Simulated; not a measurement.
# The Zr2COF MXene monolayer under a gate

How does the Zr2COF MXene monolayer take up charge from its gate?

Method: plane-wave DFT, LDA, built-in PAW.

## (1) The structure

The cell holds 5 atoms: 1 F, 2 Zr, 1 C and 1 O. Cell: a = 3.289 Å, b = 3.289 Å, c = 40.572 Å, α = 90.0°, β = 90.0°, γ = 120.0°. Vacuum lies along c.

Coordinates:

```cif
data_structure
_symmetry_space_group_name_H-M 'P 1'
_symmetry_Int_Tables_number 1
_cell_length_a 3.2890
_cell_length_b 3.2890
_cell_length_c 40.5718
_cell_angle_alpha 90.000
_cell_angle_beta 90.000
_cell_angle_gamma 120.000
_cell_volume 380.09
loop_
_atom_site_label
_atom_site_type_symbol
_atom_site_fract_x
_atom_site_fract_y
_atom_site_fract_z
_atom_site_occupancy
F1 F 0.33333 0.66667 0.44119 1
Zr2 Zr 0.66667 0.33333 0.46578 1
C3 C 0.00000 0.00000 0.49777 1
Zr4 Zr 0.33333 0.66667 0.52975 1
O5 O 0.66667 0.33333 0.55881 1
```

## (2) Relaxation

The starting cell is a guess, so the in-plane lattice and the atoms are relaxed first, with the slab cut off from its images along the normal.

File input.yaml:

```yaml
crystal:
  lattice:
    - [3.289, 0.0, 0.0]
    - [-1.6445, 2.848357553, 0.0]
    - [0.0, 0.0, 40.5718145983]
  atoms:
    - { symbol: F, position: [0.3333333333, 0.6666666667, 0.4411929853] }
    - { symbol: Zr, position: [0.6666666667, 0.3333333333, 0.4657812231], spin: 1.0 }
    - { symbol: C, position: [0.0, 0.0, 0.4977677583] }
    - { symbol: Zr, position: [0.3333333333, 0.6666666667, 0.5297542934], spin: 1.0 }
    - { symbol: O, position: [0.6666666667, 0.3333333333, 0.5588070147] }
  periodic: [true, true, false]
magnetization:
  spin_polarized: true
kpoints:
  mp_grid: { grid: [12, 12, 1] }
hamiltonian:
  xc: lda
scf:
  occupations: { method: fermi_dirac, width: 0.05 }
  convergence: { dr2_threshold: 1.0e-09 }
relax:
  f_tol: 0.004
  max_steps: 90
  cell: {}
output:
  write_potential: true
  write_density: true
  volumetric_format: npy
```

On the command line:

```console
dft run input.yaml --threads 4 --pin off --max-ram 12288MiB --backend cpu --events-out ev --progress --plain --runs-dir out
```

Numbers of over 12 decimals in the logs are rounded to 6 here.

The log of the run:

```text
Warning: relax.cell: scf.convergence.dr2_threshold = 1e-9 eV is looser than the 2.29140738368e-10 eV advised for a relaxation that steers and ends on the stress (1e-10 eV for each atom of the cell: 5, times the square of relax.cell.stress_2d_tol = 0.05 N/m over 14.8 Å (the atoms' height at the walk's start and 5 Å past either face), 3.385e-2 GPa, over a crystal's default 0.05). What an SCF threshold leaves in a stress goes as its square root, and in the free energy as the threshold itself, and one threshold admits the most on a small cell: [figures from the program's tests cut] Set scf.convergence.dr2_threshold to 2.29140738368e-10 eV or tighter. [rest of the remark cut]
Engine: dft, aarch64-unknown-linux-gnu
Pseudopotentials: kind: paw
Pseudopotential: F, paw, valence charge 7, recommended cutoff 420 eV (normal), F.paw
Pseudopotential: Zr, paw, valence charge 12, recommended cutoff 420 eV (normal), Zr.paw
Pseudopotential: C, paw, valence charge 4, recommended cutoff 420 eV (normal), C.paw
Pseudopotential: O, paw, valence charge 6, recommended cutoff 420 eV (normal), O.paw
Functional definition: SPW92
  exchange = slater_x
  correlation = pw_c
Crystal: 5 atoms, lattice volume = 380.087 Å³
Basis set: ecut = 420 eV, 7587 PW (Γ)
Bands: 27, of which v1, the nominal top of the filled ones, is band 21 counted from 1 (20 counted from 0)
Symmetry: 6 space group operations
Space group: P3m1 (ITA 156), of the structure as read, at distance tolerance 7.2e-5 Å
Magnetic group: BNS 156.49 (UNI 1279), of the structure as read, at distance tolerance 7.2e-5 Å
k-points: 19 of 144 (time reversal used)
Non-local potential: F, projectors of the file, l = 0: 2, l = 1: 2, l = 2: 1
Non-local potential: Zr, projectors of the file, l = 0: 3, l = 1: 2, l = 2: 2, l = 3: 2
Non-local potential: C, projectors of the file, l = 0: 2, l = 1: 2, l = 2: 1
Non-local potential: O, projectors of the file, l = 0: 2, l = 1: 2, l = 2: 1
PAW form: soft (Blöchl's): semilocal exchange-correlation on the pseudo side does not see the compensation charge
PAW frozen core: F, regenerated for the run's functional, and the local potential with it (the file was generated under x = pbe(κ = 0.804, μ = 0.219515), c = pbe(β = 0.066725))
PAW frozen core: Zr, regenerated for the run's functional, and the local potential with it (the file was generated under x = pbe(κ = 0.804, μ = 0.219515), c = pbe(β = 0.066725))
PAW frozen core: C, regenerated for the run's functional, and the local potential with it (the file was generated under x = pbe(κ = 0.804, μ = 0.219515), c = pbe(β = 0.066725))
PAW frozen core: O, regenerated for the run's functional, and the local potential with it (the file was generated under x = pbe(κ = 0.804, μ = 0.219515), c = pbe(β = 0.066725))
PAW one-centre angular grid: F, 110 points (default); XC on 64 Gauss nodes
PAW one-centre angular grid: Zr, 590 points (default); XC on 64 Gauss nodes
PAW one-centre angular grid: C, 110 points (default); XC on 64 Gauss nodes
PAW one-centre angular grid: O, 110 points (default); XC on 64 Gauss nodes
Initial density: superposition of atomic densities (neutral atoms: chi_scale 0, normalization atom)
Starting moments: Σ|m| = 2 μB on 2 of 5 sites
Initial wavefunctions: pseudopotential atomic-orbital guess
Functional: x = slater, c = lda
SCF iter   1: F=—  HF=-9757.434443 eV  |F-HF|=—  |Δ(HF+E_count)|=         —  Δρ=3.11e-2 (↑3.11e-2 ↓2.89e-2)  dr2=2.86e1  dr2_m=1.89e-1  M=0.452 μB ∫|m|=0.566 μB  β_m=0.30  ethr=3.10e-3  ⟨swp⟩=14.7  Hψ=7863  notcnv=0
Mixer restart at iter 1: flushing history
preconditioner: auto → Resta (q_TF=auto, 1.882 Å⁻¹)  ε∞=1.7  [insulator: Δε(μ)=0.315 eV  Ē_g=10.560 eV  σ=0.050 eV  W_gap=0.92  n_scr=24 (ndim 8)  ℏωp=9.1 eV  f_vac=0.793  D(μ)=0.30/eV (n_scr^D=4)  ε∞_Penn≈1.7  vacuum switching on, ρ_ref=8.1e-3 e/Å³]
spin=Collinear: Resta preconditioning applied to the charge; magnetization (m = ρ↑ − ρ↓) channel mixes plain (no charge-response kernel on spin).
SCF iter   2: F=—  HF=-9752.650046 eV  |F-HF|=—  |Δ(HF+E_count)|=    4.78e0  Δρ=1.83e-2 (↑1.61e-2 ↓1.83e-2)  dr2=2.34e1  dr2_m=9.58e-2  M=0.782 μB ∫|m|=0.794 μB  β_m=0.26  ethr=3.10e-3  ⟨swp⟩=8.3  Hψ=3777  notcnv=0  defer=51
preconditioner: auto → LDOS  [metal: Δε(μ)=0.007 eV  Ē_g=9.315 eV  σ=0.050 eV  W_gap=0.04  n_scr=24 (ndim 8)  ℏωp=9.1 eV  f_vac=0.798  D(μ)=3.31/eV (n_scr^D=16)]
spin=Collinear: LDOS preconditioning applied to the charge; magnetization (m = ρ↑ − ρ↓) channel mixes plain (no charge-response kernel on spin).
SCF iter   3: F=—  HF=-9752.374095 eV  |F-HF|=—  |Δ(HF+E_count)|=   2.76e-1  Δρ=1.10e-2 (↑1.10e-2 ↓9.55e-3)  dr2=2.47e0  dr2_m=7.68e-2  M=0.410 μB ∫|m|=0.478 μB  β_m=0.51  ethr=3.10e-3  ⟨swp⟩=4.8  Hψ=2327  notcnv=0  defer=29
SCF iter   4: F=—  HF=-9752.045963 eV  |F-HF|=—  |Δ(HF+E_count)|=   3.28e-1  Δρ=5.69e-3 (↑4.99e-3 ↓5.69e-3)  dr2=3.54e0  dr2_m=1.22e-2  M=0.278 μB ∫|m|=0.315 μB  β_m=0.53  ethr=3.10e-3  ⟨swp⟩=8.9  Hψ=3147  notcnv=0  defer=58
SCF iter   5: F=—  HF=-9751.956056 eV  |F-HF|=—  |Δ(HF+E_count)|=   8.99e-2  Δρ=2.92e-3 (↑1.95e-3 ↓2.92e-3)  dr2=5.15e-1  dr2_m=3.37e-3  M=0.141 μB ∫|m|=0.179 μB  β_m=0.64  ethr=3.10e-3  ⟨swp⟩=4.7  Hψ=1709  notcnv=0  defer=49
SCF iter   6: F=—  HF=-9751.937995 eV  |F-HF|=—  |Δ(HF+E_count)|=   1.81e-2  Δρ=1.05e-3 (↑6.53e-4 ↓1.05e-3)  dr2=2.96e-2  dr2_m=7.36e-4  M=0.051 μB ∫|m|=0.079 μB  β_m=0.78  ethr=1.26e-3  ⟨swp⟩=3.8  Hψ=1615  notcnv=0  defer=44
SCF iter   7: F=—  HF=-9751.943036 eV  |F-HF|=—  |Δ(HF+E_count)|=         —  Δρ=4.38e-4 (↑3.19e-4 ↓4.38e-4)  dr2=1.07e-3  dr2_m=2.22e-4  M=0.009 μB ∫|m|=0.018 μB  β_m=0.78  ethr=7.22e-5  ⟨swp⟩=4.1  Hψ=2329  notcnv=0  defer=57
SCF iter   8: F=—  HF=-9751.942921 eV  |F-HF|=—  |Δ(HF+E_count)|=   1.15e-4  Δρ=1.29e-4 (↑1.29e-4 ↓1.12e-4)  dr2=2.20e-4  dr2_m=3.47e-5  M=0.004 μB ∫|m|=0.008 μB  β_m=0.82  ethr=2.61e-6  ⟨swp⟩=4.0  Hψ=2439  notcnv=0  defer=50
SCF iter   9: F=—  HF=-9751.942959 eV  |F-HF|=—  |Δ(HF+E_count)|=   3.77e-5  Δρ=5.09e-5 (↑5.09e-5 ↓3.92e-5)  dr2=8.93e-5  dr2_m=4.43e-6  M=0.001 μB ∫|m|=0.003 μB  β_m=0.79  ethr=5.36e-7  ⟨swp⟩=3.7  Hψ=2055  notcnv=0  defer=50
SCF iter  10: F=—  HF=-9751.942959 eV  |F-HF|=—  |Δ(HF+E_count)|=   5.94e-7  Δρ=2.31e-5 (↑2.31e-5 ↓2.15e-5)  dr2=2.50e-5  dr2_m=3.59e-7  M=0.000 μB ∫|m|=0.001 μB  β_m=0.76  ethr=2.18e-7  ⟨swp⟩=2.9  Hψ=1659  notcnv=0  defer=38
SCF iter  11: F=—  HF=-9751.942957 eV  |F-HF|=—  |Δ(HF+E_count)|=   1.14e-6  Δρ=5.70e-6 (↑5.70e-6 ↓5.64e-6)  dr2=1.06e-6  dr2_m=5.42e-8  M=0.000 μB ∫|m|=0.000 μB  β_m=0.85  ethr=6.11e-8  ⟨swp⟩=2.7  Hψ=1636  notcnv=0  defer=37
[...]
relax step   6: F+E_penalty+E_count = -9752.84527028 eV  Δ(F+E_penalty+E_count) = -2.913e-4 eV  max|allowed force component| = 3.698e-3 eV/Å  Δτ_max = 0.0016 Å  P = -0.012 N/m  Ω = 368.849 Å³  energy of the carried Pulay correction = +7.175e-3 eV  fix = [c, alpha, beta]  reactions: c -0.000 N/m  (7 SCF iters, accepted)
[...]
relax step   7: F+E_penalty+E_count = -9752.83901972 eV  Δ(F+E_penalty+E_count) = +6.251e-3 eV  max|allowed force component| = 4.783e-3 eV/Å  Δτ_max = 0.0000 Å  P = -0.135 N/m  Ω = 368.849 Å³  fix = [c, alpha, beta]  reactions: c -0.000 N/m  stress off target by 1.35e-1 N/m on what of the cell is left free  SCF on the basis re-selected at this cell (its energy is not comparable with the rows above)  (6 SCF iters)
[...]
relax step   8: F+E_penalty+E_count = -9752.83925200 eV  Δ(F+E_penalty+E_count) = -2.323e-4 eV  max|allowed force component| = 2.975e-3 eV/Å  Δτ_max = 0.0009 Å  P = -0.008 N/m  Ω = 368.553 Å³  energy of the carried Pulay correction = +1.991e-4 eV  fix = [c, alpha, beta]  reactions: c -0.000 N/m  (7 SCF iters, accepted)
iter 1 solved again at ethr=1.49e-7 eV; its pass at ethr=3.10e-3 eV (dr2=6.09e-5 eV) is discarded
SCF iter   1: F=—  HF=-9752.839055 eV  |F-HF|=—  |Δ(HF+E_count)|=         —  Δρ=1.86e-6 (↑1.86e-6 ↓1.86e-6)  dr2=1.02e-8  dr2_m=1.97e-12  M=-0.000 μB ∫|m|=0.000 μB  β_m=0.65  ethr=1.49e-7  ⟨swp⟩=6.8  Hψ=12714  notcnv=0
eigensolver tolerance schedule: the retry pair's looser diagonalisation over-reported the residual by 5989.07 of it (diagonalisation noise at 0.40 of the residual, at the tolerance the schedule requests for it); recorded, not acted on — ethr = c·dr2/N_el stays at c = 1.0e-1
preconditioner: auto → LDOS  [metal: Δε(μ)=0.075 eV  Ē_g=9.428 eV  σ=0.050 eV  W_gap=0.33  n_scr=20 (ndim 8)  ℏωp=9.3 eV  f_vac=0.809  D(μ)=2.17/eV (n_scr^D=12)]
spin=Collinear: LDOS preconditioning applied to the charge; magnetization (m = ρ↑ − ρ↓) channel mixes plain (no charge-response kernel on spin).
SCF iter   2: F=—  HF=-9752.839050 eV  |F-HF|=—  |Δ(HF+E_count)|=   4.99e-6  Δρ=7.70e-7 (↑7.69e-7 ↓7.70e-7)  dr2=4.16e-9  dr2_m=4.33e-13  M=-0.000 μB ∫|m|=0.000 μB  β_m=0.44  ethr=2.48e-11  ⟨swp⟩=5.8  Hψ=3896  notcnv=0
SCF iter   3: F=—  HF=-9752.839050 eV  |F-HF|=—  |Δ(HF+E_count)|=  3.02e-10  Δρ=4.29e-7 (↑4.29e-7 ↓4.29e-7)  dr2=7.88e-10  dr2_m=2.62e-13  M=-0.000 μB ∫|m|=0.000 μB  β_m=0.72  ethr=1.02e-11  ⟨swp⟩=2.9  Hψ=1642  notcnv=0
SCF iter   4: F=-9752.839050 eV  HF=-9752.839050 eV  |F-HF|=1.86e-10  |Δ(HF+E_count)|=  2.02e-10  Δρ=8.25e-8 (↑8.19e-8 ↓8.25e-8)  dr2=8.01e-11  dr2_m=6.30e-15  M=-0.000 μB ∫|m|=0.000 μB  ethr=1.92e-12  ⟨swp⟩=14.4  Hψ=9085  notcnv=0
the starting moments were not kept: the SCF closed with an absolute magnetisation of 9.8e-8 μB, where they sum to 2 μB in size (2 sites). That is at most 0.1 of that sum. Measured as dr2_m measures the in/out step, that magnetisation stands 8.8e-16 eV from none, at or under the dr2_threshold of 1.0e-9 eV: it is no larger than a step whose dr2_m would equal this threshold.
SCF 9 converged in 4 iterations: F = -9752.839050 eV  dr2 = 8.01e-11
relax step   9: F+E_penalty+E_count = -9752.83905026 eV  Δ(F+E_penalty+E_count) = +2.017e-4 eV  max|allowed force component| = 3.006e-3 eV/Å  Δτ_max = 0.0000 Å  P = -0.011 N/m  Ω = 368.553 Å³  fix = [c, alpha, beta]  reactions: c -0.000 N/m  stress off target by 1.07e-2 N/m on what of the cell is left free  SCF on the basis re-selected at this cell (its energy is not comparable with the rows above)  (4 SCF iters)
basis re-selected at this cell: Δ(F+E_penalty+E_count) = +2.017e-4 eV, ΔP = -0.003 N/m vs the last step (what re-selecting the basis moved, of the pressure what is left beyond the Pulay correction that the steps carried, after the strain that the cell walked since its last selection, with what the two solves' SCF thresholds leave and, on support functions, any second-order correction that the steps lacked; it is no m [...]
WARN: The output density's exchange-correlation potential varies sharply where the density is thin. Do not read a vacuum level from v_tot or v_xc, or from such a field of the output density. On a cell that repeats whose density bears no net charge and no dipole along the vacuum's axis use v_es (v_loc + v_h of the components); under efield.dipole_correction with no amplitude use v_es + v_field, which holds any externa [...]
SCF converged after 4 iterations
Magnetization: -0.0000 μB (20.5000 up, 20.5000 down)
Absolute magnetization: 0.0000 μB (∫|ρ↑−ρ↓|, with the PAW one-centre terms)
Spin contamination: 0.0000 ħ² per cell (⟨S²⟩ above its minimum at these occupations)
Per-site moments (μB) at R_I (Å): [(-2.8591897420306416e-9, 0.933547), (-2.5052017357692832e-8, 0.922365), (-5.477448034984131e-9, 0.922365), (-5.535768406473336e-9, 0.863274), (-5.8030730063187905e-9, 0.863274)]
Free energy (F): -9752.839050 eV
Harris-Foulkes:  -9752.839050 eV  (|F-HF|=1.86e-10)
Internal energy: -9752.822220 eV  (E = F + TS)
E sigma→0 (E₀):  -9752.830635 eV
Entropy (-TS):   -0.016830 eV (-3.366 meV/atom)
Fermi energy:    -4.553618 eV
--- Per-component energies (eV) ---
  E_band       = -916.767930
  E_kinetic    = 1143.210582
  E_local      = -137933.192094  (includes V_loc(G=0)·N_el)
  E_nonlocal   = 317.427554
  E_hartree    = 68235.892545
  E_xc         = -523.134386
  E_vxc        = -639.918796  (∫ρ·V_xc dr)
  E_paw        = -6123.050017  (= ΣΔE_a)
  E_vpaw       = -276.085294  (= ΣTr[D̂ρ^β])
  E_aug_tail   = 0.004575  (compensation charges beyond the density's cutoff)
  E_ewald      = 65129.005214
  E_core_change = 1.013808  (= ΣΔE_core)
  E_smearing   = -0.016830  (= −TS)
  E_closure    = 0.000000  (closes the sum)
  Σ components = -9752.839050   (vs F -9752.839050, Δ=0.00e0)
--- Forces (eV/Å), atoms counted from 1 ---
  atom   1  F      0.00000000     0.00000000    -0.00024339
  atom   2  Zr     0.00000000     0.00000000    -0.00147529
  atom   3  C      0.00000000     0.00000000     0.00293307
  atom   4  Zr    -0.00000000    -0.00000000    -0.00101977
  atom   5  O      0.00000000    -0.00000000    -0.00056066
  max |Σ_I F_I| component: 3.66e-4 eV/Å
--- 2D stress c σ (N/m, compression-positive) ---
       -0.010706       0.000000      -0.000000
        0.000000      -0.010706       0.000000
       -0.000000       0.000000      -0.000000
  P = ½ c Tr σ = -0.0107 N/m
--- Band table (eV; the first three rows and the last of 38) ---
  k-point 0 ↑: bands = [... 17 lower, -7.7535, -6.6800, -6.6800, -3.8053, -3.8053, -3.5878, -2.5748, -1.9469, ... 2 higher]
  k-point 1 ↑: bands = [... 17 lower, -7.6821, -6.9332, -6.7496, -4.0728, -3.6897, -3.4292, -2.6350, -1.8361, ... 2 higher]
  k-point 2 ↑: bands = [... 17 lower, -7.7979, -7.2705, -6.8973, -4.4868, -3.3528, -3.3395, -2.4670, -1.6041, ... 2 higher]
  k-point 18 ↓: bands = [... 17 lower, -8.2087, -7.8819, -7.7095, -3.7483, -2.8028, -2.5990, -1.5635, -1.5316, ... 2 higher]
  the weakly bound empty levels are not read free of the cell's end (no_gap_told)
--- Relaxed structure (7 steps of the walk, 6 accepted, 2 SCFs on fresh bases) ---
  F+E_penalty+E_count = -9752.83905026 eV   max|allowed force component| = 3.006e-3 eV/Å   (the final SCF, on the basis selected at the relaxed cell)
  cell:  # Å, volume = 368.5532 Å³
    - [3.238714, 0, 0]
    - [-1.619357, 2.804808, 0]
    - [0, 0, 40.5718145983]
  atoms:
    - { symbol: F, position: [0.333333, 0.666667, 0.436834] }
    - { symbol: Zr, position: [0.666667, 0.333333, 0.468258] }
    - { symbol: C, position: [3.249429350148901e-19, 0, 0.498480] }
    - { symbol: Zr, position: [0.333333, 0.666667, 0.533283] }
    - { symbol: O, position: [0.666667, 0.333333, 0.556448] }
```

Run time: 86 s. Hardware: 4 threads of Arm Neoverse V2, shared host; peak memory 0.83 GiB.

Relaxation path:

| step | energy less that of the first step (eV) | largest force component (eV/Å) | volume (Å³) |
| --- | --- | --- | --- |
| 1 | 0.0000 | 4.1119 | 380.09 |
| 2 | -0.7773 | 2.2423 | 369.43 |
| 3 | -0.8992 | 0.3105 | 370.10 |
| 4 | -0.9006 | 0.1711 | 367.71 |
| 5 | -0.9020 | 0.0104 | 369.21 |
| 6 | -0.9023 | 0.0037 | 368.85 |
| 7* | -0.8961 | 0.0048 | 368.85 |
| 8 | -0.8963 | 0.0030 | 368.55 |
| 9* | -0.8961 | 0.0030 | 368.55 |

Relaxation steps marked * repeat the geometry before them on a plane-wave basis chosen anew for their cell, so energy and pressure can jump there. Relaxation step 4 was tried and not accepted.

Forces are held to the 6 operations that the run works with; a distortion that breaks them can't arise in this run.

| cell as run | before | after | change |
| --- | --- | --- | --- |
| a (Å) | 3.289 | 3.239 | -1.5 % |
| b (Å) | 3.289 | 3.239 | -1.5 % |

The atoms that moved most (Å, along periodic axes as changes of fractional coordinates times the final cell, across vacuum about the mean position):

| atom | dx | dy | dz | length |
| --- | --- | --- | --- | --- |
| F1 | 0.000 | 0.000 | -0.177 | 0.177 |
| Zr4 | 0.000 | 0.000 | 0.143 | 0.143 |
| Zr2 | 0.000 | 0.000 | 0.100 | 0.100 |
| O5 | 0.000 | 0.000 | -0.096 | 0.096 |
| C3 | 0.000 | 0.000 | 0.029 | 0.029 |

Final coordinates:

```xyz
5
Lattice="3.2387 0.0000 0.0000 -1.6194 2.8048 0.0000 0.0000 0.0000 40.5718" Properties=species:S:1:pos:R:3
F     0.0000    1.8699   17.7232
Zr    1.6194    0.9349   18.9981
C     0.0000    0.0000   20.2242
Zr    0.0000    1.8699   21.6363
O     1.6194    0.9349   22.5761
```

Numbers from this step:

- energy at zero smearing: -9752.8306 eV

The lattice constant a goes from 3.289 to 3.239 Å.

(Continued in part 2 of 4.)

[Logs are printed without paths, hosts, clocks, repeated set-up lines and the standing remarks that a program may print on its own settings, such as how far it seeks lower states.]

[Hosts, paths, dates, database ids (printed as entryN), source tags and the programs' standing remarks are cut or masked in the printed files.]

[Maps of the electrostatic potential energy from the program leave out the sawtooth potential of an applied field or a dipole correction, so their vacuum need not be flat; planar profiles and work functions include it.]
